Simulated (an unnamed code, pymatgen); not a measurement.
# Indexing a powder pattern

The list is the powder pattern of one crystalline phase, taken with X-rays of λ = 0.1173 Å. Its formula is MnCd2AgS4.

Calculated pattern (pymatgen): kinematic powder X-ray diffraction, neutral independent atoms without anomalous dispersion, Lorentz-polarisation factor of an unpolarised beam without monochromator, no thermal factor. Listed are lines of intensity 0.5 or more between 2° and 4°.

2θ in degrees (relative intensity): 2.024 (100), 2.110 (2.1), 2.333 (14), 2.345 (7.0), 2.611 (1.7), 2.673 (2.7), 2.867 (1.1), 3.146 (1.1), 3.155 (0.9), 3.299 (21), 3.308 (42), 3.548 (1.0), 3.689 (0.5), 3.871 (34), 3.885 (17)

Find the lattice, the cell and the symmetry.

A cell with tetragonal axes accounts for every line: 1/d² = (h² + k²)/a² + l²/c². Least squares over the listed lines gives 1/a² = 0.030116 and 1/c² = 0.007607 Å⁻².

```
2θ (°)  1/d² obs  hkl  1/d² calc
 2.024   0.09068  112    0.09066
 2.110   0.09855  103    0.09858
 2.333   0.12048  200    0.12046
 2.345   0.12173  004    0.12171
 2.611   0.15090  202    0.15089
 2.673   0.15815  211    0.15818
 2.867   0.18194  114    0.18194
 3.146   0.21906  213    0.21904
 3.155   0.22032  105    0.22029
 3.299   0.24088  220    0.24092
 3.308   0.24220  204    0.24217
 3.548   0.27860  301    0.27865
 3.689   0.30118  310    0.30116
 3.871   0.33162  312    0.33158
 3.885   0.33402  116    0.33408
```

Cell: a = 5.762 Å, c = 11.466 Å; volume 380.8 Å³.

All indices obey h+k+l=2n, so the lattice is body-centred (I). The space group sets no further condition on zones or rows. Absences alone leave I4, I-4, I4/m, I422, I4mm, I-4m2, I-42m and I4/mmm; intensities must choose among them. The listed lines don't settle it: they also obey conditions that the true group lacks (for one, 00l: l=4n), since the lines that break them are weak, overlapped or out of range. Groups such as I4_1 and I4_122, each with conditions of its own, can't be excluded from this list.

In the model, 2 formula units of MnCd2AgS4 fill the cell, 23.8 Å³ a site, density 4.50 g/cm³.

The pattern was computed from this structure, MnCd2AgS4, I-42m (no. 121):

| site | atom | x | y | z |
| --- | --- | --- | --- | --- |
| 4d | Cd | 1/2 | 0 | 1/4 |
| 2a | Ag | 0 | 0 | 0 |
| 2b | Mn | 1/2 | 1/2 | 0 |
| 8i | S | 0.7321 | 0.2679 | 0.1161 |

A made-up structure: cell and coordinates come from a PBE relaxation of a made-up starting structure.

Wall times of the underlying runs (MnCd2AgS4), all on 4 threads of Intel Xeon Platinum 8581C at 2.10GHz (Emerald Rapids), shared host:

| program | run | level | atoms | k-mesh | cutoff | wall time |
| --- | --- | --- | --- | --- | --- | --- |
| pymatgen | X-ray powder pattern | – | – | – | – | 1.4 s |
| unnamed code | cell relaxation | PBE, spin-polarised | 8 | 6×6×6 | 420 eV | 1.8 min |

[Logs are printed without paths, hosts, clocks, repeated set-up lines and the standing remarks that a program may print on its own settings, such as how far it seeks lower states.]

[A formula made up here can match a known compound.]
